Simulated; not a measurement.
# Sensitivity of the G0W0 gap of BiP (buckled honeycomb monolayer)

A base run on BiP (buckled honeycomb monolayer), then changed inputs.

Method: G0W0 on PBEsol, plane waves, PAW; PAW set soft_1.

In doubt: GW ran without a cut-off Coulomb interaction for the vacuum (step 4), so the values of those runs are not to be relied on.

## 1. The structure

The cell holds 2 atoms: 1 P and 1 Bi. Its edges and angles: a = 3.817 Å, b = 3.817 Å, c = 26.200 Å, α = 90.0°, β = 90.0°, γ = 120.0°. Vacuum lies along c.

The structure was relaxed with PBEsol. The runs that relaxed it are not among those shown. Spin-orbit coupling is left out unless a step names it. The Coulomb interaction is cut off across the vacuum.

## 2. The base run: 3×3×1 mesh, 297 empty bands, screening to 54 eV, PAW set soft_1 files

Now the one-shot GW correction: screening in the RPA, then the self-energy of the levels asked for. This step takes PAW set soft_1 files.

The input, input.yaml:

```yaml
crystal:
  lattice:
    - [3.8173747469, 0.0, 0.0]
    - [-1.9086873734, 3.3059435066, 0.0]
    - [0.0, 0.0, 26.2]
  atoms:
    - { symbol: P, position: [0.3333333333, 0.6666666667, 0.4718319318] }
    - { symbol: Bi, position: [0.6666666667, 0.3333333333, 0.5281680682] }
  periodic: [true, true, false]
kpoints:
  mp_grid: { grid: [3, 3, 1] }
hamiltonian:
  xc: pbesol
  pseudopotentials: { kind: paw, paw: { folder: soft_1 }, xc_functional: pbe }
scf:
  occupations: { method: fixed }
gw:
  n_empty_bands: 297
  ecut_chi: 54.0
  qp_bands: [v2, c2]
  qp_kpoints: band_edges
  screening: { model: contour_deformation }
```

Started as:

```
$ dft run input.yaml --threads 4 --pin off --max-ram 17510MiB --backend cpu --events-out ev --progress --plain --runs-dir out
```

Numbers of over 12 decimals in the logs are rounded to 6 here.

Log:

```text
Engine: dft, aarch64-unknown-linux-gnu
Pseudopotentials: kind: paw
Pseudopotential: P, paw, valence charge 5, recommended cutoff 420 eV (normal), soft_1/P.paw
Pseudopotential: Bi, paw, valence charge 15, recommended cutoff 420 eV (normal), soft_1/Bi.paw
Functional definition: PBEsol
  exchange = pbesol_x
  correlation = pbesol_c
Crystal: 2 atoms, lattice volume = 330.645 Å³
Basis set: ecut = 420 eV, 6459 PW (Γ)
Bands: 14, of which v1, the nominal top of the filled ones, is band 10 counted from 1 (9 counted from 0)
Symmetry: 6 space group operations
Space group: P3m1 (ITA 156), of the structure as read, at distance tolerance 6.9e-5 Å
k-points: 3 of 9 (time reversal used)
Non-local potential: P, projectors of the file, l = 0: 2, l = 1: 2, l = 2: 1
Non-local potential: Bi, projectors of the file, l = 0: 2, l = 1: 2, l = 2: 2, l = 3: 1
PAW form: soft (Blöchl's): semilocal exchange-correlation on the pseudo side does not see the compensation charge
PAW frozen core: P, regenerated for the run's functional, and the local potential with it (the file was generated under x = pbe(κ = 0.804, μ = 0.219515), c = pbe(β = 0.066725))
PAW frozen core: Bi, regenerated for the run's functional, and the local potential with it (the file was generated under x = pbe(κ = 0.804, μ = 0.219515), c = pbe(β = 0.066725))
PAW one-centre angular grid: P, 110 points (default); XC on 64 Gauss nodes
PAW one-centre angular grid: Bi, 590 points (default); XC on 64 Gauss nodes
Initial density: superposition of atomic densities (neutral atoms: chi_scale 0, normalization atom)
Initial wavefunctions: pseudopotential atomic-orbital guess
Functional: x = pbesol(κ = 0.804, μ = 0.123457), c = pbesol(β = 0.046)
SCF iter   1: F=—  HF=-12983.922627 eV  |F-HF|=—  |Δ(HF+E_count)|=         —  Δρ=1.50e-2  dr2=3.28e0  ethr=3.10e-3  ⟨swp⟩=8.0  Hψ=301  notcnv=0  defer=4
preconditioner: auto → none  [insulator: Δε(μ)=1.917 eV  Ē_g=9.136 eV  n_scr=14 (ndim 8)  ℏωp=6.5 eV  f_vac=0.760  ε∞_Penn≈1.5]
SCF iter   2: F=—  HF=-12987.080126 eV  |F-HF|=—  |Δ(HF+E_count)|=    3.16e0  Δρ=3.00e-2  dr2=3.74e1  ethr=3.10e-3  ⟨swp⟩=6.3  Hψ=165  notcnv=0  defer=4  recentre
SCF iter   3: F=—  HF=-12983.565982 eV  |F-HF|=—  |Δ(HF+E_count)|=    3.51e0  Δρ=8.60e-3  dr2=7.48e-1  ethr=3.10e-3  ⟨swp⟩=6.3  Hψ=157  notcnv=0  defer=5
SCF iter   4: F=—  HF=-12983.461300 eV  |F-HF|=—  |Δ(HF+E_count)|=   1.05e-1  Δρ=3.02e-3  dr2=2.13e-2  ethr=3.10e-3  ⟨swp⟩=2.3  Hψ=70  notcnv=0  defer=5
SCF iter   5: F=—  HF=-12983.458750 eV  |F-HF|=—  |Δ(HF+E_count)|=   2.55e-3  Δρ=5.16e-4  dr2=2.08e-3  ethr=1.06e-4  ⟨swp⟩=4.0  Hψ=103  notcnv=0  defer=5
SCF iter   6: F=—  HF=-12983.458454 eV  |F-HF|=—  |Δ(HF+E_count)|=   2.96e-4  Δρ=2.05e-4  dr2=1.71e-4  ethr=1.04e-5  ⟨swp⟩=3.7  Hψ=82  notcnv=0  defer=5
[...]
SCF 1 converged in 9 iterations: F = -12983.458450 eV  dr2 = 1.79e-8
[...]
NSCF: frozen V_eff on 3 k-points
G₀W₀ screening: q 1/3
[... further progress lines ...]
NSCF: frozen V_eff on 1 k-points
SCF converged after 9 iterations
Free energy (F): -12983.458450 eV
Harris-Foulkes:  -12983.458450 eV  (|F-HF|=2.28e-8)
Internal energy: -12983.458450 eV  (E = F + TS)
E sigma→0 (E₀):  -12983.458450 eV
Fermi energy:    -4.879391 eV
--- Per-component energies (eV) ---
  E_band       = -369.501720
  E_kinetic    = 322.295952
  E_local      = -17440.809927  (includes V_loc(G=0)·N_el)
  E_nonlocal   = 443.709377
  E_hartree    = 8399.848512
  E_xc         = -220.747240
  E_vxc        = -189.624187  (∫ρ·V_xc dr)
  E_paw        = -11053.685150  (= ΣΔE_a)
  E_vpaw       = -304.775879  (= ΣTr[D̂ρ^β])
  E_aug_tail   = 0.000203  (compensation charges beyond the density's cutoff)
  E_ewald      = 6565.793933
  E_core_change = 0.135890  (= ΣΔE_core)
  E_smearing   = -0.000000  (= −TS)
  E_closure    = -0.000000  (closes the sum)
  Σ components = -12983.458450   (vs F -12983.458450, Δ=0.00e0)
--- Band table (eV) ---
  k-point 0: bands = [... 6 lower, -11.9752, -5.4866, -4.8794, -4.8794, -3.4484, -1.2911, -1.2911, -0.9557]
  k-point 1: bands = [... 6 lower, -12.5944, -8.2028, -6.2142, -5.6934, -3.5026, -1.4489, -0.5860, 0.3864]
  k-point 2: bands = [... 6 lower, -13.9553, -8.8046, -6.8275, -6.7217, -3.1360, -1.2589, -0.4893, 2.2323]
--- G₀W₀: contour deformation, 6 samples at zero and on the imaginary axis and 1 off it, 9 q-points, 297 empty bands' worth ---
  eigenvalues of the whole cell's RPA ε∞ on this k-mesh (on a slab, of 1 + 4πα/V) = 1.1512, 9.0484, 9.0484; static W/v taken at q = 0 is 0.354449
  bands read: the sum over 307 bands ends inside a degenerate multiplet in 1 slot, whose members it reads at an even weight; the widest, k=0: bands 307 to 308 (counted from 1) at 1/2 each
  gw.qp_kpoints: band_edges: 3 of 3 stored k-points solved, in 1 pass; an edge of the gap read off the rows below is read off those points alone
    ik  band        ε_KS         Σx   Σc(E_QP)       V_xc       Z   E_QP_lin       E_QP  E_QP is
     0     9     -4.8794   -16.3248     1.7955   -14.4913  0.6849    -4.9173    -4.9173  root
     0    10     -4.8794   -16.3248     1.7955   -14.4913  0.6849    -4.9173    -4.9173  root
     0    11     -3.4484    -8.3254    -3.8069   -12.5543  0.7079    -3.0168    -3.0263  root
     0    12     -1.2911    -9.2959    -3.9491   -13.7514  0.6907    -0.7758    -0.7847  root
     1     9     -6.2142   -16.0034     2.1473   -13.7715  0.6716    -6.2981    -6.2988  root
     1    10     -5.6934   -14.6389     1.6980   -12.8322  0.6771    -5.8027    -5.8021  root
     1    11     -3.5026    -7.5344    -3.4577   -11.2611  0.7037    -3.2301    -3.2336  root
     1    12     -1.4489    -6.7447    -3.9159   -10.9219  0.7036    -1.1880    -1.1875  root
     2     9     -6.8275   -15.0655     2.3409   -12.6316  0.6186    -6.9212    -6.9204  root
     2    10     -6.7217   -15.0982     2.0787   -12.8865  0.6603    -6.8560    -6.8546  root
     2    11     -3.1360    -7.2506    -3.3913   -10.8812  0.6998    -2.8938    -2.8966  root
     2    12     -1.2589    -7.0491    -3.9722   -11.2672  0.7143    -1.0216    -1.0130  root
```

Run time: 25 s. Hardware: 4 threads of Arm Neoverse V1, shared host; peak memory 1.9 GiB; 95 s of CPU time.

Reading the cycles: dr2 is the Hartree energy of the density residual (eV), the measure of convergence; HF is the Harris–Foulkes estimate of the energy, which meets the free energy F at convergence.

This step gave:

```
bands summed                                 : 307
plane waves in the screening matrix          : 283
q-points in the mesh                         : 9
G0W0 gap on the mesh                         : 1.684 eV
k of the valence top                         : 0, 0, 0
k of the conduction bottom                   : 0, 0.3333, 0
starting gap on the mesh                     : 1.377 eV
Z at the valence top                         : 0.6849
Z at the conduction bottom                   : 0.7037
least direct G0W0 gap on the computed points : 1.891 eV
```

The gap on the mesh goes from 1.38 eV to 1.68 eV, a correction of +0.31 eV. Between the two edge states, bare exchange in place of the xc potential would open the gap by 5.56 eV, and correlation takes back 5.25 eV.

## 3. Variant: taller cell

The cell differs from the one that the last finished run ended in (c 26.200 → 38.200 Å).

input.yaml, the sections that differ from step 2:

```yaml
crystal:
  lattice:
    - [3.8173747469, 0.0, 0.0]
    - [-1.9086873734, 3.3059435066, 0.0]
    - [0.0, 0.0, 38.2]
  atoms:
    - { symbol: P, position: [0.3333333333, 0.6666666667, 0.4806805396] }
    - { symbol: Bi, position: [0.6666666667, 0.3333333333, 0.5193194604] }
  periodic: [true, true, false]
gw:
  n_empty_bands: 434
  ecut_chi: 54.0
  qp_bands: [v2, c2]
  qp_kpoints: band_edges
  screening: { model: contour_deformation }
# kpoints, hamiltonian, scf: as in step 2
```

Log:

```text
[...]
Crystal: 2 atoms, lattice volume = 482.085 Å³
Basis set: ecut = 420 eV, 9439 PW (Γ)
Bands: 14, of which v1, the nominal top of the filled ones, is band 10 counted from 1 (9 counted from 0)
[... 1 set-up line left out ...]
[...]
k-points: 3 of 9 (time reversal used)
[...]
SCF iter   1: F=—  HF=-12983.922339 eV  |F-HF|=—  |Δ(HF+E_count)|=         —  Δρ=1.24e-2  dr2=3.28e0  ethr=3.10e-3  ⟨swp⟩=7.3  Hψ=295  notcnv=0  defer=4
[...]
SCF iter   9: F=-12983.458449 eV  HF=-12983.458449 eV  |F-HF|=2.39e-9  |Δ(HF+E_count)|=   8.38e-8  Δρ=9.75e-7  dr2=8.85e-9  ethr=5.00e-10  ⟨swp⟩=16.7  Hψ=292  notcnv=0
SCF 1 converged in 9 iterations: F = -12983.458449 eV  dr2 = 8.85e-9
[...]
NSCF: frozen V_eff on 3 k-points
G₀W₀ screening: q 1/3
[... further progress lines ...]
[...]
SCF converged after 9 iterations
Free energy (F): -12983.458449 eV
[...]
Internal energy: -12983.458449 eV  (E = F + TS)
E sigma→0 (E₀):  -12983.458449 eV
Fermi energy:    -4.879465 eV
[...]
--- Band table (eV) ---
  k-point 0: bands = [... 6 lower, -11.9753, -5.4867, -4.8795, -4.8795, -3.4484, -1.2911, -1.2911, -0.9737]
  k-point 1: bands = [... 6 lower, -12.5945, -8.2029, -6.2142, -5.6934, -3.5026, -1.4489, -0.5861, 0.3804]
  k-point 2: bands = [... 6 lower, -13.9554, -8.8047, -6.8276, -6.7217, -3.1360, -1.2590, -0.4893, 2.2323]
[...]
0     9     -4.8795   -16.3248     1.7940   -14.4914  0.6849    -4.9190    -4.9189  root
     0    10     -4.8795   -16.3248     1.7940   -14.4914  0.6849    -4.9190    -4.9189  root
     0    11     -3.4484    -8.3255    -3.8085   -12.5545  0.7079    -3.0184    -3.0279  root
     0    12     -1.2911    -9.2960    -3.9513   -13.7514  0.6907    -0.7781    -0.7870  root
     1     9     -6.2142   -16.0034     2.1458   -13.7715  0.6716    -6.2996    -6.3003  root
     1    10     -5.6934   -14.6389     1.6957   -12.8322  0.6771    -5.8050    -5.8044  root
     1    11     -3.5026    -7.5344    -3.4595   -11.2612  0.7037    -3.2320    -3.2354  root
     1    12     -1.4489    -6.7449    -3.9177   -10.9221  0.7036    -1.1898    -1.1894  root
     2     9     -6.8276   -15.0655     2.3392   -12.6316  0.6186    -6.9231    -6.9222  root
     2    10     -6.7217   -15.0982     2.0768   -12.8865  0.6603    -6.8580    -6.8566  root
     2    11     -3.1360    -7.2506    -3.3929   -10.8813  0.6998    -2.8956    -2.8983  root
     2    12     -1.2590    -7.0492    -3.9747   -11.2672  0.7139    -1.0238    -1.0156  root
```

Run time: 66 s. Hardware: 4 threads; peak memory 3.5 GiB.

The G0W0 gap on the mesh is 1.683 eV.

Against the base:

```csv
setting,base,variant
empty bands,297,434
cell height (Å),26.2,38.2
```

```csv
quantity,variant,base
starting gap on the mesh,1.377,1.377
G0W0 gap on the mesh,1.683,1.684
least direct G0W0 gap on the computed points,1.891,1.891
Z at the valence top,0.685,0.685
Z at the conduction bottom,0.704,0.704
```

## 4. Variant: repeated sheets, Coulomb interaction not cut

The cell differs from the one that the last finished run ended in (c 38.200 → 13.500 Å).

input.yaml, the sections that differ from step 3:

```yaml
crystal:
  lattice:
    - [3.8173747469, 0.0, 0.0]
    - [-1.9086873734, 3.3059435066, 0.0]
    - [0.0, 0.0, 13.5]
  atoms:
    - { symbol: P, position: [0.3333333333, 0.6666666667, 0.4453330825] }
    - { symbol: Bi, position: [0.6666666667, 0.3333333333, 0.5546669175] }
  periodic: [true, true, true]
gw:
  n_empty_bands: 153
  ecut_chi: 54.0
  qp_bands: [v2, c2]
  qp_kpoints: band_edges
  screening: { model: contour_deformation }
# kpoints, hamiltonian, scf: as in step 3
```

Log:

```text
[...]
Crystal: 2 atoms, lattice volume = 170.370 Å³
Basis set: ecut = 420 eV, 3321 PW (Γ)
Bands: 14, of which v1, the nominal top of the filled ones, is band 10 counted from 1 (9 counted from 0)
[... 1 set-up line left out ...]
[...]
k-points: 3 of 9 (time reversal used)
[...]
SCF iter   1: F=—  HF=-12983.923316 eV  |F-HF|=—  |Δ(HF+E_count)|=         —  Δρ=2.10e-2  dr2=2.69e0  ethr=3.10e-3  ⟨swp⟩=5.3  Hψ=230  notcnv=0  defer=6
[...]
SCF iter   9: F=-12983.466013 eV  HF=-12983.466013 eV  |F-HF|=9.17e-9  |Δ(HF+E_count)|=   3.09e-8  Δρ=2.18e-6  dr2=1.46e-8  ethr=5.00e-10  ⟨swp⟩=9.7  Hψ=225  notcnv=0
SCF 1 converged in 9 iterations: F = -12983.466013 eV  dr2 = 1.46e-8
[...]
G₀W₀ screening: q 1/3
[... further progress lines ...]
[...]
SCF converged after 9 iterations
Free energy (F): -12983.466013 eV
[...]
Internal energy: -12983.466013 eV  (E = F + TS)
E sigma→0 (E₀):  -12983.466013 eV
Fermi energy:    -0.685829 eV
[...]
--- Band table (eV) ---
  k-point 0: bands = [... 6 lower, -7.7813, -1.2928, -0.6858, -0.6858, 0.7639, 2.9027, 2.9027, 3.6158]
  k-point 1: bands = [... 6 lower, -8.4005, -4.0091, -2.0205, -1.5011, 0.6958, 2.7599, 3.6082, 4.8687]
  k-point 2: bands = [... 6 lower, -9.7609, -4.6109, -2.6404, -2.5239, 1.0593, 2.9461, 3.7188, 6.5008]
[...]
0     9     -0.6858   -16.3915     1.8936   -14.4907  0.6956    -0.6930    -0.6930  root
     0    10     -0.6858   -16.3915     1.8936   -14.4907  0.6956    -0.6930    -0.6930  root
     0    11      0.7639    -8.3011    -3.8705   -12.6266  0.7185     1.2283     1.2189  root
     0    12      2.9027    -9.2619    -3.9680   -13.7508  0.7015     3.4296     3.4236  root
     1     9     -2.0205   -16.0779     2.2473   -13.7712  0.6809    -2.0804    -2.0800  root
     1    10     -1.5011   -14.7934     1.8284   -12.8380  0.6873    -1.6288    -1.6281  root
     1    11      0.6958    -7.4622    -3.5163   -11.2732  0.7146     0.9940     0.9905  root
     1    12      2.7599    -6.7162    -3.9903   -10.9954  0.7121     3.0470     3.0488  root
     2     9     -2.6404   -15.1975     2.4656   -12.6301  0.6277    -2.7431    -2.7420  root
     2    10     -2.5239   -15.2379     2.2020   -12.8915  0.6706    -2.6697    -2.6684  root
     2    11      1.0593    -7.1723    -3.4481   -10.8830  0.7107     1.3247     1.3219  root
     2    12      2.9461    -6.9689    -4.0393   -11.3032  0.7285     3.2264     3.2412  root
```

The job ended after 4.8 s (4 threads; peak memory 0.71 GiB).

Against the base:

```csv
setting,base,variant
empty bands,297,153
cell height (Å),26.2,13.5
Coulomb cut-off,across the vacuum,none
```

```csv
quantity,variant,base
starting gap on the mesh,1.382,1.377
G0W0 gap on the mesh,1.684,1.684
least direct G0W0 gap on the computed points,1.912,1.891
Z at the valence top,0.696,0.685
Z at the conduction bottom,0.715,0.704
```

## 5. Results

| Item | Value |
| --- | --- |
| base | 1.68 eV, 25 s |
| taller cell | 1.68 eV, 66 s |
| repeated sheets, Coulomb interaction not cut | 1.68 eV, 4.8 s |

**Reading.** Taller cell: the gap moves by −0.0002 eV and the time by a factor of 2.6. The variant differs from the base in empty bands and cell height together, so the change can't be laid to one of them. Repeated sheets, Coulomb interaction not cut: the gap moves by −0.0002 eV and the time by a factor of 0.19; such settings are too crude to quote. The variant differs from the base in empty bands, cell height and Coulomb cut-off together, so the change can't be laid to one of them. All runs here use a coarse mesh and modest cutoffs; they test settings and are not final values. Mesh or cutoff lie under what a gap needs, so these runs test behaviour and cost; their gaps are not to be quoted. Where an edge is built on 6p states of lead, bismuth or thallium, scalar-relativistic gaps usually stand too wide, by a few tenths to over one eV. The mesh in the plane is coarse for a sheet; gap and any exciton binding can still move on denser ones. The many-body steps are scalar-relativistic: spin-orbit coupling is not in them.

[Paths, hosts, dates, memory and timing lines, banners, echoed tables and standing remarks are left out of the program output.]

[Logs are printed without paths, hosts, clocks, repeated set-up lines and the standing remarks that a program may print on its own settings, such as how far it seeks lower states.]

[Runs of the session that timed out or met a known fault of the program may be left out.]

[Cells called generated may have been cut or substituted from an entry of the Crystallography Open Database or the Materials Project.]

[Hosts, paths, dates, database ids (printed as entryN), source tags and the programs' standing remarks are cut or masked in the printed files.]
